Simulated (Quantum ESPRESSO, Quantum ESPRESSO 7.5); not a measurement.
# F-CC-F chair, 1 layer: a series in biaxial strain

Wanted: a table for F-CC-F chair, 1 layer against biaxial strain, and what can be fitted to it.

Main program and level: Quantum ESPRESSO 7.5; plane-wave DFT, PBE, GBRV ultrasoft pseudopotentials.

### 1. The starting structure

The cell holds 4 atoms: 2 F and 2 C. Cell: a = 2.508 Å, b = 2.508 Å, c = 18.167 Å, α = 90.0°, β = 90.0°, γ = 120.0°. Vacuum lies along c.

Set-up: Cell and atoms are first relaxed; each strained cell is then held and the atoms relax in it. A periodic run with 15 Å of vacuum in the starting cell gives the vacuum levels, and bands follow along a path.

Members -2, -1, 0, 1 and 2 took the same steps and show in the table alone.

This sheet is a model structure: its symmetry is held, and its stability is not tested here.

### 2. Variable-cell relaxation of the reference

What the set-up leaves free in this member is relaxed.

File ref.relax.in:

```
&control
  prefix = 'ref.relax'
  outdir = './out'
  pseudo_dir = './pseudo'
  nstep = 80
  forc_conv_thr = 0.0004
  calculation = 'vc-relax'
  etot_conv_thr = 1e-06
/
&system
  ibrav = 0
  nat = 4
  ntyp = 2
  ecutwfc = 50
  ecutrho = 250
  occupations = 'smearing'
  smearing = 'fd'
  degauss = 0.004
/
&electrons
  conv_thr = 1e-09
  mixing_beta = 0.4
  electron_maxstep = 120
  mixing_mode = 'plain'
/
&ions
/
&cell
  cell_dofree = '2Dxy'
  press_conv_thr = 0.3
/
ATOMIC_SPECIES
  F   18.9984  f_pbe_v1.4.uspp.F.UPF
  C   12.0110  c_pbe_v1.2.uspp.F.UPF
CELL_PARAMETERS angstrom
  2.50800000000000 0.00000000000000 0.00000000000000
  -1.25400000000000 2.17199171269137 0.00000000000000
  0.00000000000000 0.00000000000000 18.16666666666667
ATOMIC_POSITIONS crystal
  F   0.666666666700 0.333333333300 0.412844036697
  C   0.666666666700 0.333333333300 0.486055045872
  C   0.333333333300 0.666666666700 0.513944954128
  F   0.333333333300 0.666666666700 0.587155963303
K_POINTS automatic
  12 12 1 0 0 0
```

The run is started by

```console
$ OMP_NUM_THREADS=1 mpirun -n 4 pw.x -nk 4 -in ref.relax.in > ref.relax.out
```

What it wrote:

```text
Program PWSCF v.7.5 starts
[citation notice left out]

     Parallel version (MPI & OpenMP), running on       4 processor cores
     Number of MPI processes:                 4
     Threads/MPI process:                     1

     MPI processes distributed on     1 nodes
[...]
Current dimensions of program PWSCF are:
     Max number of different atomic species (ntypx) = 10
     Max number of k-points (npk) =  40000
     Max angular momentum in pseudopotentials (lmaxx) =  4
     Message from routine setup:
     using ibrav=0 with symmetry is DISCOURAGED, use correct ibrav instead

     K-points division:     npool     =       4
     Subspace diagonalization in iterative solution of the eigenvalue problem:
     a serial algorithm will be used

     G-vector sticks info
     --------------------
     sticks:   dense  smooth     PW     G-vecs:    dense   smooth      PW
     Sum         379     313     97                44471    32051    5571

     Using Slab Decomposition

     bravais-lattice index     =            0
     lattice parameter (alat)  =       4.7394  a.u.
     unit-cell volume          =     667.8171 (a.u.)^3
     number of atoms/cell      =            4
     number of atomic types    =            2
     number of electrons       =        22.00
     number of Kohn-Sham states=           15
     kinetic-energy cutoff     =      50.0000  Ry
     charge density cutoff     =     250.0000  Ry
     scf convergence threshold =      1.0E-09
     mixing beta               =       0.4000
     number of iterations used =            8  plain     mixing
     energy convergence thresh.=      1.0E-06
     force convergence thresh. =      4.0E-04
     press convergence thresh. =      3.0E-01
     Exchange-correlation= SLA  PW   PBE  PBE
                           (   1   4   3   4   0   0   0)
     nstep                     =           80

     celldm(1)=   4.739433  celldm(2)=   0.000000  celldm(3)=   0.000000
     celldm(4)=   0.000000  celldm(5)=   0.000000  celldm(6)=   0.000000

     crystal axes: (cart. coord. in units of alat)
               a(1) = (   1.000000   0.000000   0.000000 )
               a(2) = (  -0.500000   0.866025   0.000000 )
               a(3) = (   0.000000   0.000000   7.243488 )

     reciprocal axes: (cart. coord. in units 2 pi/alat)
               b(1) = (  1.000000  0.577350 -0.000000 )
               b(2) = (  0.000000  1.154701  0.000000 )
               b(3) = (  0.000000 -0.000000  0.138055 )

     PseudoPot. # 1 for F  read from file:
     ./pseudo/f_pbe_v1.4.uspp.F.UPF
     Pseudo is Ultrasoft, Zval =  7.0
     Generated by new atomic code, or converted to UPF format
     Using radial grid of  799 points,  4 beta functions with:
                l(1) =   0
                l(2) =   0
                l(3) =   1
                l(4) =   1
     Q(r) pseudized with  8 coefficients,  rinner =    0.950   0.950   0.950

     PseudoPot. # 2 for C  read from file:
     ./pseudo/c_pbe_v1.2.uspp.F.UPF
     Pseudo is Ultrasoft + core correction, Zval =  4.0
     Generated by new atomic code, or converted to UPF format
     Using radial grid of  721 points,  4 beta functions with:
                l(1) =   0
                l(2) =   0
                l(3) =   1
                l(4) =   1
     Q(r) pseudized with  8 coefficients,  rinner =    1.100   1.100   1.100

     atomic species   valence    mass     pseudopotential
     F                 7.00    18.99840     F ( 1.00)
     C                 4.00    12.01100     C ( 1.00)

     12 Sym. Ops., with inversion, found

   Cartesian axes

     site n.     atom                  positions (alat units)
         1        F      tau(   1) = (   0.5000000   0.2886751   2.9904306  )
         2        C      tau(   2) = (   0.5000000   0.2886751   3.5207337  )
         3        C      tau(   3) = (  -0.0000000   0.5773503   3.7227539  )
         4        F      tau(   4) = (  -0.0000000   0.5773503   4.2530569  )

     number of k points=    19  Fermi-Dirac smearing, width (Ry)=  0.0040
                       cart. coord. in units 2pi/alat
        k(    1) = (   0.0000000   0.0000000   0.0000000), wk =   0.0138889
        k(    2) = (   0.0000000   0.0962250   0.0000000), wk =   0.0833333
        k(    3) = (   0.0000000   0.1924501   0.0000000), wk =   0.0833333
        k(    4) = (   0.0000000   0.2886751   0.0000000), wk =   0.0833333
        k(    5) = (   0.0000000   0.3849002   0.0000000), wk =   0.0833333
        k(    6) = (   0.0000000   0.4811252   0.0000000), wk =   0.0833333
        k(    7) = (   0.0000000  -0.5773503   0.0000000), wk =   0.0416667
        k(    8) = (   0.0833333   0.1443376   0.0000000), wk =   0.0833333
        k(    9) = (   0.0833333   0.2405626   0.0000000), wk =   0.1666667
        k(   10) = (   0.0833333   0.3367877   0.0000000), wk =   0.1666667
[...]
k(   19) = (   0.3333333   0.5773503   0.0000000), wk =   0.0277778

     Dense  grid:    44471 G-vectors     FFT dimensions: (  24,  24, 180)

     Smooth grid:    32051 G-vectors     FFT dimensions: (  24,  24, 160)

     Estimated max dynamical RAM per process >      44.48 MB

     Estimated total dynamical RAM >     145.36 MB

     Initial potential from superposition of free atoms

     starting charge      21.9999, renormalised to      22.0000

     negative rho (up, down):  2.110E-04 0.000E+00
     Starting wfcs are   16 randomized atomic wfcs

     total cpu time spent up to now is        0.7 secs

     per-process dynamical memory:    34.8 Mb

     Self-consistent Calculation

     iteration #  1     ecut=    50.00 Ry     beta= 0.40
     Davidson diagonalization with overlap
     ethr =  1.00E-02,  avg # of iterations =  3.9

     Threshold (ethr) on eigenvalues was too large:
     Diagonalizing with lowered threshold

     Davidson diagonalization with overlap
     ethr =  9.87E-04,  avg # of iterations =  1.2

     negative rho (up, down):  1.433E-04 0.000E+00

     total cpu time spent up to now is        1.7 secs

     total energy              =    -120.10890363 Ry
     estimated scf accuracy    <       0.21681119 Ry

     iteration #  2     ecut=    50.00 Ry     beta= 0.40
[...]
negative rho (up, down):  1.177E-04 0.000E+00

[...]
total energy              =    -120.11100951 Ry
     estimated scf accuracy    <       0.04603769 Ry

     iteration #  3     ecut=    50.00 Ry     beta= 0.40
[...]
negative rho (up, down):  1.223E-04 0.000E+00

[...]
The total energy is F=E-TS. E is the sum of the following terms:
     one-electron contribution =    -972.51332816 Ry
     hartree contribution      =     492.16824184 Ry
     xc contribution           =     -25.90049746 Ry
     ewald contribution        =     386.11641853 Ry

     convergence has been achieved in   7 iterations

     negative rho (up, down):  7.621E-05 0.000E+00

     Forces acting on atoms (cartesian axes, Ry/au):

     atom    1 type  1   force =     0.00000000    0.00000000    0.01274247
     atom    2 type  2   force =     0.00000000    0.00000000   -0.01378859
     atom    3 type  2   force =     0.00000000    0.00000000    0.01378859
     atom    4 type  1   force =     0.00000000   -0.00000000   -0.01274247

     Total force =     0.026552     Total SCF correction =     0.000082

     Computing stress (Cartesian axis) and pressure

     negative rho (up, down):  7.621E-05 0.000E+00
          total   stress  (Ry/bohr**3)                   (kbar)     P=       12.90
   0.00017965  -0.00000000   0.00000000           26.43       -0.00        0.00
  -0.00000000   0.00017965   0.00000000           -0.00       26.43        0.00
   0.00000000   0.00000000  -0.00009612            0.00        0.00      -14.14

     Energy error            =      5.7E-03 Ry
     Gradient error          =      1.4E-02 Ry/Bohr
     Cell gradient error     =      2.6E+01 kbar

     number of scf cycles    =   3
     number of bfgs steps    =   2

     enthalpy           old  =    -120.1234190670 Ry
     enthalpy           new  =    -120.1291652571 Ry

     CASE: enthalpy          _new < enthalpy          _old

     new trust radius        =       0.0536886377 bohr
     new conv_thr            =       0.0000000003 Ry

     new unit-cell volume =    711.02565 a.u.^3 (   105.36313 Ang^3 )
     density =      0.97743 g/cm^3

CELL_PARAMETERS (angstrom)
   2.587863664  -0.000000000   0.000000000
  -1.293931832   2.241155675   0.000000000
   0.000000000   0.000000000  18.166666667

ATOMIC_POSITIONS (crystal)
F                0.6666666667        0.3333333333        0.4101909573
C                0.6666666667        0.3333333333        0.4862667710
C                0.3333333333        0.6666666667        0.5137332290
F                0.3333333333        0.6666666667        0.5898090427

[...]
NEW-OLD atomic charge density approx. for the potential
     New effective cutoffs (rho, wfc):  248.62   49.90

     negative rho (up, down):  9.710E-05 0.000E+00

     total cpu time spent up to now is       16.6 secs

     per-process dynamical memory:    39.7 Mb

[...]
!    total energy              =    -120.13103901 Ry
[...]
Total force =     0.014250     Total SCF correction =     0.000050
[...]
number of bfgs steps    =   3
[...]
new trust radius        =       0.0277826670 bohr
[...]
!    total energy              =    -120.13144515 Ry
[...]
Total force =     0.009064     Total SCF correction =     0.000031
[...]
number of bfgs steps    =   4
[...]
new trust radius        =       0.0091296225 bohr
[...]
!    total energy              =    -120.13150967 Ry
[...]
Total force =     0.001858     Total SCF correction =     0.000019
[...]
number of bfgs steps    =   5
[...]
new trust radius        =       0.0010482450 bohr
[...]
!    total energy              =    -120.13151176 Ry
[...]
Total force =     0.000206     Total SCF correction =     0.000004
[...]
number of bfgs steps    =   6
[...]
new trust radius        =       0.0003575539 bohr
[...]
!    total energy              =    -120.13151182 Ry
[...]
Total force =     0.000005     Total SCF correction =     0.000001
[...]
Self-consistent Calculation

     iteration #  1     ecut=    50.00 Ry     beta= 0.40
     Davidson diagonalization with overlap
     c_bands:  1 eigenvalues not converged
     c_bands:  1 eigenvalues not converged
     c_bands:  2 eigenvalues not converged
     c_bands:  1 eigenvalues not converged
     ethr =  1.00E-06,  avg # of iterations = 17.1

     negative rho (up, down):  1.336E-04 0.000E+00

     total cpu time spent up to now is       38.3 secs

     total energy              =    -120.11962161 Ry
     estimated scf accuracy    <       0.20296477 Ry

[...]
iteration # 11     ecut=    50.00 Ry     beta= 0.40
[...]
negative rho (up, down):  8.901E-05 0.000E+00

[...]
End of self-consistent calculation

          k = 0.0000 0.0000 0.0000 (  4397 PWs)   bands (ev):

   -29.3271 -28.8315 -20.1158 -12.7520  -9.7714  -8.0272  -8.0272  -6.8518
    -6.8518  -3.8784  -3.8784  -0.7373   3.4827   3.4827   3.5671

          k = 0.0000 0.0926 0.0000 (  4357 PWs)   bands (ev):

   -29.2668 -28.7884 -20.0090 -12.6954  -9.8229  -8.4926  -8.1784  -6.9729
    -6.8769  -4.3283  -4.0390  -0.3743   3.5244   3.7873   3.9390

          k = 0.0000 0.1853 0.0000 (  4349 PWs)   bands (ev):

   -29.0976 -28.6691 -19.6895 -12.5469 -10.0614  -9.5792  -8.5696  -7.2943
    -6.9540  -5.2759  -4.3913   0.3057   3.6432   4.3709   4.7680

          k = 0.0000 0.2779 0.0000 (  4310 PWs)   bands (ev):

   -28.8547 -28.5034 -19.1591 -12.4415 -11.2009 -10.0963  -9.0607  -7.6858
    -7.0697  -6.2809  -4.7493   0.8785   3.8679   5.2896   5.7736

          k = 0.0000 0.3705 0.0000 (  4292 PWs)   bands (ev):

   -28.5937 -28.3371 -18.4206 -13.2773 -11.7289 -10.3888  -9.5103  -8.0302
    -7.1905  -7.1213  -5.0277   1.2425   4.1893   5.9180   7.0465

          k = 0.0000 0.4631 0.0000 (  4268 PWs)   bands (ev):

   -28.3832 -28.2219 -17.4910 -14.7280 -11.5987 -10.6226  -9.8170  -8.2699
    -7.6641  -7.2800  -5.2005   1.4560   4.5076   5.3968   8.5368

[...]
the Fermi energy is    -2.2972 ev

!    total energy              =    -120.13158412 Ry
     estimated scf accuracy    <          1.7E-12 Ry
     smearing contrib. (-TS)   =      -0.00000000 Ry
     internal energy E=F+TS    =    -120.13158412 Ry

     The total energy is F=E-TS. E is the sum of the following terms:
     one-electron contribution =    -946.40976677 Ry
     hartree contribution      =     479.02392138 Ry
     xc contribution           =     -25.85742827 Ry
     ewald contribution        =     373.11168955 Ry

     convergence has been achieved in  11 iterations

     negative rho (up, down):  8.901E-05 0.000E+00

     Forces acting on atoms (cartesian axes, Ry/au):

     atom    1 type  1   force =    -0.00000000   -0.00000000    0.00000930
     atom    2 type  2   force =    -0.00000000   -0.00000000   -0.00002890
     atom    3 type  2   force =     0.00000000    0.00000000    0.00002890
     atom    4 type  1   force =     0.00000000   -0.00000000   -0.00000930

     Total force =     0.000043     Total SCF correction =     0.000003

     Computing stress (Cartesian axis) and pressure

     negative rho (up, down):  8.901E-05 0.000E+00
          total   stress  (Ry/bohr**3)                   (kbar)     P=        0.01
   0.00000072  -0.00000000   0.00000000            0.11       -0.00        0.00
  -0.00000000   0.00000072   0.00000000           -0.00        0.11        0.00
   0.00000000   0.00000000  -0.00000123            0.00        0.00       -0.18

[...]
=------------------------------------------------------------------------------=
   JOB DONE.
=------------------------------------------------------------------------------=
```

It took 45 s on 4 MPI ranks of Arm Neoverse V1, shared host; peak memory 0.37 GiB; 3 min of CPU time.

Step by step:

| step | energy less that of the first step (eV) | largest force (eV/Å) | volume (Å³) |
| --- | --- | --- | --- |
| 1 | 0.0000 | 2.1167 | 98.96 |
| 2 | -0.1368 | 1.5604 | 101.21 |
| 3 | -0.2150 | 0.3545 | 103.25 |
| 4 | -0.2404 | 0.2001 | 105.36 |
| 5 | -0.2460 | 0.1501 | 106.46 |
| 6 | -0.2468 | 0.0311 | 106.83 |
| 7 | -0.2469 | 0.0032 | 106.81 |
| 8 | -0.2469 | 0.0001 | 106.80 |
| 9 | -0.2479 | 0.0007 | 106.80 |

| cell as run | before | after | change |
| --- | --- | --- | --- |
| a (Å) | 2.508 | 2.605 | +3.9 % |
| b (Å) | 2.508 | 2.605 | +3.9 % |

The atoms that moved most (Å, along periodic axes as changes of fractional coordinates times the final cell, across vacuum about the mean position):

| atom | dx | dy | dz | length |
| --- | --- | --- | --- | --- |
| F1 | 0.000 | 0.000 | -0.041 | 0.041 |
| F4 | 0.000 | 0.000 | 0.041 | 0.041 |
| C2 | 0.000 | 0.000 | 0.009 | 0.009 |
| C3 | 0.000 | 0.000 | -0.009 | 0.009 |

The relaxed structure:

```xyz
4
Lattice="2.6054 0.0000 0.0000 -1.3027 2.2564 0.0000 0.0000 0.0000 18.1667" Properties=species:S:1:pos:R:3
F     1.3027    0.7521    7.4589
C     1.3027    0.7521    8.8388
C     0.0000    1.5043    9.3279
F     0.0000    1.5043   10.7078
```

 The last row is no step: it is a fresh SCF in the final cell with a new plane-wave basis, -1 meV from the row before.

Numbers from this step:

* free energy: -1634.4735 eV
* Fermi energy: -2.297 eV

(Continued in part 2 of 6.)

[Logs are printed without paths, hosts, clocks, repeated set-up lines and the standing remarks that a program may print on its own settings, such as how far it seeks lower states.]

[Hosts, paths, dates, database ids (printed as entryN), source tags and the programs' standing remarks are cut or masked in the printed files.]

[Maps of the electrostatic potential energy from the unnamed code leave out the sawtooth potential of an applied field or a dipole correction, so their vacuum need not be flat; planar profiles and work functions include it.]
